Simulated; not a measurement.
# The honeycomb InP monolayer under a gate

How does the honeycomb InP monolayer take up charge from its gate?

Program: an electronic-structure code. Level of theory: plane-wave DFT, PBE-D3(BJ), built-in PAW. Results are calculated unless marked as measured.

## 1. Starting point

The cell holds 2 atoms: 1 P and 1 In. Cell: a = 4.250 Å, b = 4.250 Å, c = 32.000 Å, α = 90.0°, β = 90.0°, γ = 120.0°. Vacuum lies along c.

## 2. Relaxation

The starting cell is a guess, so the in-plane lattice and the atoms are relaxed first, with the slab cut off from its images along the normal.

File input.yaml:

```yaml
crystal:
  lattice:
    - [4.25, 0.0, 0.0]
    - [-2.125, 3.6806079661, 0.0]
    - [0.0, 0.0, 31.9999999995]
  atoms:
    - { symbol: P, position: [0.6666666667, 0.3333333333, 0.4921875] }
    - { symbol: In, position: [0.3333333333, 0.6666666667, 0.5078125] }
  periodic: [true, true, false]
kpoints:
  mp_grid: { grid: [12, 12, 1] }
hamiltonian:
  xc: pbe
  dispersion: d3bj
scf:
  occupations: { method: fermi_dirac, width: 0.05 }
  convergence: { dr2_threshold: 1.0e-09 }
relax:
  f_tol: 0.004
  max_steps: 90
  cell: {}
output:
  write_potential: true
  write_density: true
  volumetric_format: npy
```

Run with:

```bash
dft run input.yaml --threads 4 --pin off --max-ram 16384MiB --backend cpu --events-out ev --progress --plain --runs-dir out
```

Numbers of over 12 decimals in the logs are rounded to 6 here.

The program printed:

```text
Warning: relax.cell: scf.convergence.dr2_threshold = 1e-9 eV is looser than the 1.81405895691e-10 eV advised for a relaxation that steers and ends on the stress (1e-10 eV for each atom of the cell: 2, times the square of relax.cell.stress_2d_tol = 0.05 N/m over 10.5 Å (the atoms' height at the walk's start and 5 Å past either face), 4.762e-2 GPa, over a crystal's default 0.05). What an SCF threshold leaves in a stress goes as its square root, and in the free energy as the threshold itself, and one threshold admits the most on a small cell: [figures from the program's tests cut] Set scf.convergence.dr2_threshold to 1.81405895691e-10 eV or tighter. [rest of the remark cut]
Engine: dft, x86_64-unknown-linux-gnu
Pseudopotentials: kind: paw
Pseudopotential: P, paw, valence charge 5, recommended cutoff 420 eV (normal), P.paw
Pseudopotential: In, paw, valence charge 13, recommended cutoff 420 eV (normal), In.paw
Functional definition: PBE
  parameter kappa = 0.804
  parameter beta = 0.066725
  exchange = pbe_x(kappa = kappa, mu = beta*pi^2/3)
  correlation = pbe_c(beta = beta)
Crystal: 2 atoms, lattice volume = 500.563 Å³
Basis set: ecut = 420 eV, 9737 PW (Γ), exchange–correlation on 60×60×432 points (8 copies of the dense FFT grid, shifted against one another)
Bands: 13, of which v1, the nominal top of the filled ones, is band 9 counted from 1 (8 counted from 0)
Symmetry: 6 space group operations
Space group: P3m1 (ITA 156), of the structure as read, at distance tolerance 7.9e-5 Å
k-points: 19 of 144 (time reversal used)
Non-local potential: P, projectors of the file, l = 0: 2, l = 1: 2, l = 2: 2
Non-local potential: In, projectors of the file, l = 0: 2, l = 1: 2, l = 2: 2, l = 3: 2
PAW form: soft (Blöchl's): semilocal exchange-correlation on the pseudo side does not see the compensation charge
PAW one-centre angular grid: P, 110 points (default); XC on 64 Gauss nodes
PAW one-centre angular grid: In, 590 points (default); XC on 64 Gauss nodes
Initial density: superposition of atomic densities (neutral atoms: chi_scale 0, normalization atom), corrected by the library's trained network
Initial wavefunctions: pseudopotential atomic-orbital guess
Functional: x = pbe(κ = 0.804, μ = 0.219515), c = pbe(β = 0.066725)
SCF iter   1: F=—  HF=-6353.385725 eV  |F-HF|=—  |Δ(HF+E_count)|=         —  Δρ=1.43e-3  dr2=1.66e-2  ethr=1.77e-3  ⟨swp⟩=11.0  Hψ=2341  notcnv=0
preconditioner: auto → none  [insulator: Δε(μ)=0.883 eV  Ē_g=13.777 eV  σ=0.050 eV  W_gap=1.00  n_scr=14 (ndim 8)  ℏωp=7.0 eV  f_vac=0.834  D(μ)=0.00/eV (n_scr^D=0)  ε∞_Penn≈1.3]
SCF iter   2: F=—  HF=-6353.385549 eV  |F-HF|=—  |Δ(HF+E_count)|=   1.76e-4  Δρ=4.94e-4  dr2=1.50e-3  ethr=9.25e-5  ⟨swp⟩=4.1  Hψ=728  notcnv=0
SCF iter   3: F=—  HF=-6353.386549 eV  |F-HF|=—  |Δ(HF+E_count)|=   1.00e-3  Δρ=2.02e-4  dr2=3.06e-4  ethr=8.36e-6  ⟨swp⟩=3.1  Hψ=555  notcnv=0
SCF iter   4: F=—  HF=-6353.386864 eV  |F-HF|=—  |Δ(HF+E_count)|=   3.15e-4  Δρ=6.58e-5  dr2=4.68e-5  ethr=1.70e-6  ⟨swp⟩=3.3  Hψ=525  notcnv=0
SCF iter   5: F=—  HF=-6353.386892 eV  |F-HF|=—  |Δ(HF+E_count)|=   2.76e-5  Δρ=3.97e-5  dr2=5.48e-5  ethr=2.60e-7  ⟨swp⟩=2.6  Hψ=446  notcnv=0
SCF iter   6: F=—  HF=-6353.386882 eV  |F-HF|=—  |Δ(HF+E_count)|=   9.96e-6  Δρ=9.50e-6  dr2=5.00e-7  ethr=2.60e-7  ⟨swp⟩=3.2  Hψ=423  notcnv=0
SCF iter   7: F=—  HF=-6353.386842 eV  |F-HF|=—  |Δ(HF+E_count)|=   3.94e-5  Δρ=3.59e-6  dr2=5.73e-8  ethr=2.78e-9  ⟨swp⟩=3.3  Hψ=519  notcnv=0
SCF iter   8: F=—  HF=-6353.386842 eV  |F-HF|=—  |Δ(HF+E_count)|=   1.46e-8  Δρ=9.09e-7  dr2=4.62e-9  ethr=3.18e-10  ⟨swp⟩=2.4  Hψ=449  notcnv=0
SCF iter   9: F=-6353.386842 eV  HF=-6353.386842 eV  |F-HF|=2.40e-10  |Δ(HF+E_count)|=   5.05e-9  Δρ=1.20e-7  dr2=1.49e-10  ethr=5.56e-12  ⟨swp⟩=11.6  Hψ=1838  notcnv=0
SCF 1 converged in 9 iterations: F = -6353.386842 eV  dr2 = 1.49e-10
  greatest PAW one-centre occupation: 0.982 electrons in one spin orbital (limit 2), on the In atom at site 1 (counted from 0), in its partial waves of l = 2
relax step   1: F+E_penalty+E_count = -6353.38684235 eV  Δ(F+E_penalty+E_count) = +0.000e0 eV  max|allowed force component| = 5.385e-2 eV/Å  Δτ_max = 0.0000 Å  P = -0.800 N/m  Ω = 500.563 Å³  fix = [c, alpha, beta]  reactions: c +0.000 N/m  (9 SCF iters, accepted)
Crystal: 2 atoms, lattice volume = 493.725 Å³
Basis set: ecut = 420 eV, 9593 PW (Γ), exchange–correlation on 60×60×432 points (8 copies of the dense FFT grid, shifted against one another)
Initial density: handed on by an earlier stage of this run
Initial wavefunctions: those handed on with the density
iter 1 solved again at ethr=6.73e-6 eV; its pass at ethr=3.10e-3 eV (dr2=1.21e-3 eV) is discarded
SCF iter   1: F=—  HF=-6353.394906 eV  |F-HF|=—  |Δ(HF+E_count)|=         —  Δρ=3.24e-4  dr2=1.35e-3  ethr=6.73e-6  ⟨swp⟩=3.4  Hψ=2212  notcnv=0
preconditioner: auto → none  [insulator: Δε(μ)=1.058 eV  Ē_g=13.834 eV  σ=0.050 eV  W_gap=1.00  n_scr=16 (ndim 8)  ℏωp=7.1 eV  f_vac=0.831  D(μ)=0.00/eV (n_scr^D=0)  ε∞_Penn≈1.3]
SCF iter   2: F=—  HF=-6353.394712 eV  |F-HF|=—  |Δ(HF+E_count)|=   1.93e-4  Δρ=2.13e-4  dr2=9.97e-4  ethr=6.73e-6  ⟨swp⟩=3.0  Hψ=455  notcnv=0
SCF iter   3: F=—  HF=-6353.394555 eV  |F-HF|=—  |Δ(HF+E_count)|=   1.57e-4  Δρ=8.56e-5  dr2=1.47e-4  ethr=5.54e-6  ⟨swp⟩=3.2  Hψ=434  notcnv=0
SCF iter   4: F=—  HF=-6353.394528 eV  |F-HF|=—  |Δ(HF+E_count)|=   2.72e-5  Δρ=4.01e-5  dr2=7.40e-6  ethr=8.17e-7  ⟨swp⟩=2.7  Hψ=411  notcnv=0
SCF iter   5: F=—  HF=-6353.394534 eV  |F-HF|=—  |Δ(HF+E_count)|=   6.57e-6  Δρ=1.06e-5  dr2=4.27e-7  ethr=4.11e-8  ⟨swp⟩=2.6  Hψ=410  notcnv=0
SCF iter   6: F=—  HF=-6353.394488 eV  |F-HF|=—  |Δ(HF+E_count)|=   4.58e-5  Δρ=1.80e-6  dr2=1.18e-8  ethr=2.37e-9  ⟨swp⟩=2.6  Hψ=428  notcnv=0
SCF iter   7: F=-6353.394488 eV  HF=-6353.394488 eV  |F-HF|=5.04e-10  |Δ(HF+E_count)|=   1.78e-8  Δρ=3.46e-7  dr2=5.10e-10  ethr=5.56e-12  ⟨swp⟩=10.1  Hψ=2169  notcnv=0
SCF 2 converged in 7 iterations: F = -6353.394488 eV  dr2 = 5.10e-10
relax step   2: F+E_penalty+E_count = -6353.39448839 eV  Δ(F+E_penalty+E_count) = -7.646e-3 eV  max|allowed force component| = 1.730e-2 eV/Å  Δτ_max = 0.0005 Å  P = -0.309 N/m  Ω = 493.725 Å³  energy of the carried Pulay correction = +1.615e-4 eV  fix = [c, alpha, beta]  reactions: c -0.000 N/m  (7 SCF iters, accepted)
Crystal: 2 atoms, lattice volume = 489.379 Å³
Basis set: ecut = 420 eV, 9437 PW (Γ), exchange–correlation on 60×60×432 points (8 copies of the dense FFT grid, shifted against one another)
iter 1 solved again at ethr=2.75e-6 eV; its pass at ethr=3.10e-3 eV (dr2=4.94e-4 eV) is discarded
SCF iter   1: F=—  HF=-6353.396018 eV  |F-HF|=—  |Δ(HF+E_count)|=         —  Δρ=2.06e-4  dr2=5.60e-4  ethr=2.75e-6  ⟨swp⟩=3.3  Hψ=2225  notcnv=0
preconditioner: auto → none  [insulator: Δε(μ)=1.138 eV  Ē_g=13.859 eV  σ=0.050 eV  W_gap=1.00  n_scr=16 (ndim 8)  ℏωp=7.1 eV  f_vac=0.831  D(μ)=0.00/eV (n_scr^D=0)  ε∞_Penn≈1.3]
SCF iter   2: F=—  HF=-6353.395945 eV  |F-HF|=—  |Δ(HF+E_count)|=   7.30e-5  Δρ=1.44e-4  dr2=4.58e-4  ethr=2.75e-6  ⟨swp⟩=3.1  Hψ=462  notcnv=0
SCF iter   3: F=—  HF=-6353.395871 eV  |F-HF|=—  |Δ(HF+E_count)|=   7.43e-5  Δρ=5.56e-5  dr2=6.15e-5  ethr=2.54e-6  ⟨swp⟩=3.2  Hψ=426  notcnv=0
SCF iter   4: F=—  HF=-6353.395863 eV  |F-HF|=—  |Δ(HF+E_count)|=   8.55e-6  Δρ=2.59e-5  dr2=3.15e-6  ethr=3.42e-7  ⟨swp⟩=2.7  Hψ=427  notcnv=0
SCF iter   5: F=—  HF=-6353.395866 eV  |F-HF|=—  |Δ(HF+E_count)|=   3.02e-6  Δρ=6.66e-6  dr2=1.42e-7  ethr=1.75e-8  ⟨swp⟩=2.8  Hψ=434  notcnv=0
SCF iter   6: F=—  HF=-6353.395819 eV  |F-HF|=—  |Δ(HF+E_count)|=   4.66e-5  Δρ=1.25e-6  dr2=6.76e-9  ethr=7.90e-10  ⟨swp⟩=2.7  Hψ=445  notcnv=0
SCF iter   7: F=-6353.395819 eV  HF=-6353.395819 eV  |F-HF|=3.32e-10  |Δ(HF+E_count)|=   6.47e-9  Δρ=2.09e-7  dr2=2.00e-10  ethr=5.56e-12  ⟨swp⟩=11.8  Hψ=1931  notcnv=0
SCF 3 converged in 7 iterations: F = -6353.395819 eV  dr2 = 2.00e-10
relax step   3: F+E_penalty+E_count = -6353.39581891 eV  Δ(F+E_penalty+E_count) = -1.331e-3 eV  max|allowed force component| = 4.124e-3 eV/Å  Δτ_max = 0.0012 Å  P = +0.019 N/m  Ω = 489.379 Å³  energy of the carried Pulay correction = +2.653e-4 eV  fix = [c, alpha, beta]  reactions: c +0.000 N/m  (7 SCF iters, accepted)
[...]
relax step   4: F+E_penalty+E_count = -6353.39582180 eV  Δ(F+E_penalty+E_count) = -2.890e-6 eV  max|allowed force component| = 2.179e-4 eV/Å  Δτ_max = 0.0009 Å  P = -0.000 N/m  Ω = 489.560 Å³  energy of the carried Pulay correction = +2.609e-4 eV  fix = [c, alpha, beta]  reactions: c -0.000 N/m  (7 SCF iters, accepted)
Initial wavefunctions: pseudopotential atomic-orbital guess (no wavefunctions were taken with the density)
iter 1 solved again at ethr=5.18e-7 eV; its pass at ethr=3.10e-3 eV (dr2=9.33e-5 eV) is discarded
SCF iter   1: F=—  HF=-6353.395601 eV  |F-HF|=—  |Δ(HF+E_count)|=         —  Δρ=1.17e-5  dr2=1.18e-7  ethr=5.18e-7  ⟨swp⟩=4.9  Hψ=3396  notcnv=0
eigensolver tolerance schedule: the retry pair's looser diagonalisation over-reported the residual by 792.40 of it (diagonalisation noise at 0.15 of the residual, at the tolerance the schedule requests for it); recorded, not acted on — ethr = c·dr2/N_el stays at c = 1.0e-1
preconditioner: auto → none  [insulator: Δε(μ)=1.139 eV  Ē_g=13.850 eV  σ=0.050 eV  W_gap=1.00  n_scr=16 (ndim 8)  ℏωp=7.1 eV  f_vac=0.832  D(μ)=0.00/eV (n_scr^D=0)  ε∞_Penn≈1.3]
SCF iter   2: F=—  HF=-6353.395559 eV  |F-HF|=—  |Δ(HF+E_count)|=   4.17e-5  Δρ=5.25e-6  dr2=2.41e-8  ethr=6.53e-10  ⟨swp⟩=3.6  Hψ=624  notcnv=0
SCF iter   3: F=—  HF=-6353.395559 eV  |F-HF|=—  |Δ(HF+E_count)|=   3.98e-8  Δρ=1.41e-6  dr2=1.02e-8  ethr=1.34e-10  ⟨swp⟩=3.0  Hψ=462  notcnv=0
SCF iter   4: F=—  HF=-6353.395560 eV  |F-HF|=—  |Δ(HF+E_count)|=   2.72e-9  Δρ=7.13e-7  dr2=1.37e-8  ethr=5.69e-11  ⟨swp⟩=2.5  Hψ=443  notcnv=0
SCF iter   5: F=—  HF=-6353.395559 eV  |F-HF|=—  |Δ(HF+E_count)|=   2.06e-9  Δρ=2.61e-7  dr2=1.01e-9  ethr=5.69e-11  ⟨swp⟩=2.9  Hψ=404  notcnv=0
SCF iter   6: F=-6353.395559 eV  HF=-6353.395559 eV  |F-HF|=5.46e-12  |Δ(HF+E_count)|=  6.73e-11  Δρ=6.74e-8  dr2=3.33e-11  ethr=5.56e-12  ⟨swp⟩=14.3  Hψ=2045  notcnv=0
SCF 5 converged in 6 iterations: F = -6353.395559 eV  dr2 = 3.33e-11
relax step   5: F+E_penalty+E_count = -6353.39555950 eV  Δ(F+E_penalty+E_count) = +2.623e-4 eV  max|allowed force component| = 2.816e-4 eV/Å  Δτ_max = 0.0000 Å  P = -0.001 N/m  Ω = 489.560 Å³  fix = [c, alpha, beta]  reactions: c -0.000 N/m  stress off target by 7.31e-4 N/m on what of the cell is left free  SCF on the basis re-selected at this cell (its energy is not comparable with the rows above)  (6 SCF iters)
basis re-selected at this cell: Δ(F+E_penalty+E_count) = +2.623e-4 eV, ΔP = -0.000 N/m vs the last step (what re-selecting the basis moved, of the pressure what is left beyond the Pulay correction that the steps carried, after the strain that the cell walked since its last selection, with what the two solves' SCF thresholds leave and, on support functions, any second-order correction that the steps lacked; it is no m [...]
SCF converged after 6 iterations
Free energy (F): -6353.395559 eV
Harris-Foulkes:  -6353.395559 eV  (|F-HF|=5.46e-12)
Internal energy: -6353.395559 eV  (E = F + TS)
E sigma→0 (E₀):  -6353.395559 eV
Entropy (-TS):   -0.000000 eV (-0.000 meV/atom)
Fermi energy:    -4.551674 eV
--- Per-component energies (eV) ---
  E_band       = -263.139743
  E_kinetic    = 310.911666
  E_local      = -15394.083768  (includes V_loc(G=0)·N_el)
  E_nonlocal   = 401.020408
  E_hartree    = 7443.861517
  E_xc         = -275.387255
  E_vxc        = -158.056666  (∫ρ·V_xc dr)
  E_paw        = -4724.113550  (= ΣΔE_a)
  E_vpaw       = -310.654442  (= ΣTr[D̂ρ^β])
  E_aug_tail   = 0.000029  (compensation charges beyond the density's cutoff)
  E_ewald      = 5884.654163
  E_disp       = -0.258771  (pairwise vdW)
  E_smearing   = -0.000000  (= −TS)
  E_closure    = -0.000000  (closes the sum)
  Σ components = -6353.395559   (vs F -6353.395559, Δ=0.00e0)
--- Forces (eV/Å), atoms counted from 1 ---
  atom   1  P      0.00000000    -0.00000000    -0.00028237
  atom   2  In    -0.00000000     0.00000000     0.00028090
  max |Σ_I F_I| component: 1.47e-6 eV/Å
--- 2D stress c σ (N/m, compression-positive) ---
       -0.000731       0.000000      -0.000000
        0.000000      -0.000731      -0.000000
       -0.000000      -0.000000      -0.000000
  P = ½ c Tr σ = -0.0007 N/m
--- Band table (eV; the first three rows and the last of 19) ---
  k-point 0: bands = [... 5 lower, -15.2429, -7.1270, -5.3322, -5.3322, -4.0173, -1.6233, -0.3565, -0.1661]
  k-point 1: bands = [... 5 lower, -15.1836, -7.1401, -5.9342, -5.4511, -3.4639, -1.5465, -0.3136, -0.2607]
  k-point 2: bands = [... 5 lower, -15.0094, -7.5257, -6.4536, -5.7417, -2.8514, -1.4434, -0.3273, -0.0333]
  k-point 18: bands = [... 5 lower, -13.7000, -10.3000, -8.0191, -5.1565, -3.0082, 0.2588, 0.3353, 1.6384]
  the weakly bound empty levels are not read free of the cell's end (no_gap_told)
--- Relaxed structure (4 steps of the walk, 4 accepted, 1 SCFs on fresh bases) ---
  F+E_penalty+E_count = -6353.39555950 eV   max|allowed force component| = 2.816e-4 eV/Å   (the final SCF, on the basis selected at the relaxed cell)
  cell:  # Å, volume = 489.5604 Å³
    - [4.203033, 0, 0]
    - [-2.101517, 3.639934, 0]
    - [0, 0, 31.9999999995]
  atoms:
    - { symbol: P, position: [0.666667, 0.333333, 0.492138] }
    - { symbol: In, position: [0.333333, 0.666667, 0.507862] }
```

Elapsed: 11 s, on 4 threads of Intel Xeon Platinum 8488C (Sapphire Rapids), shared host; peak memory 0.81 GiB; 43 s of CPU time.

Step by step:

| step | energy less that of the first step (eV) | largest force component (eV/Å) | volume (Å³) |
| --- | --- | --- | --- |
| 1 | 0.0000 | 0.0538 | 500.56 |
| 2 | -0.0076 | 0.0173 | 493.72 |
| 3 | -0.0090 | 0.0041 | 489.38 |
| 4 | -0.0090 | 0.0002 | 489.56 |
| 5* | -0.0087 | 0.0003 | 489.56 |

Relaxation steps marked * repeat the geometry before them on a plane-wave basis chosen anew for their cell, so energy and pressure can jump there.

The run keeps the 6 symmetry operations that it works with, so distortions that break them were not tested.

| cell as run | before | after | change |
| --- | --- | --- | --- |
| a (Å) | 4.250 | 4.203 | -1.1 % |
| b (Å) | 4.250 | 4.203 | -1.1 % |

The relaxed structure:

```
P In
1.0
     4.20303    0.00000    0.00000
    -2.10152    3.63993    0.00000
     0.00000    0.00000   32.00000
P In
1 1
Cartesian
  2.1015 1.2133 15.7484
  0.0000 2.4266 16.2516
```

The lattice constant a goes from 4.250 to 4.203 Å.

(Part 1 of 4 ends here.)

[Logs are printed without paths, hosts, clocks, repeated set-up lines and the standing remarks that a program may print on its own settings, such as how far it seeks lower states.]

[Hosts, paths, dates, database ids (printed as entryN), source tags and the programs' standing remarks are cut or masked in the printed files.]

[Maps of the electrostatic potential energy from the program leave out the sawtooth potential of an applied field or a dipole correction, so their vacuum need not be flat; planar profiles and work functions include it.]
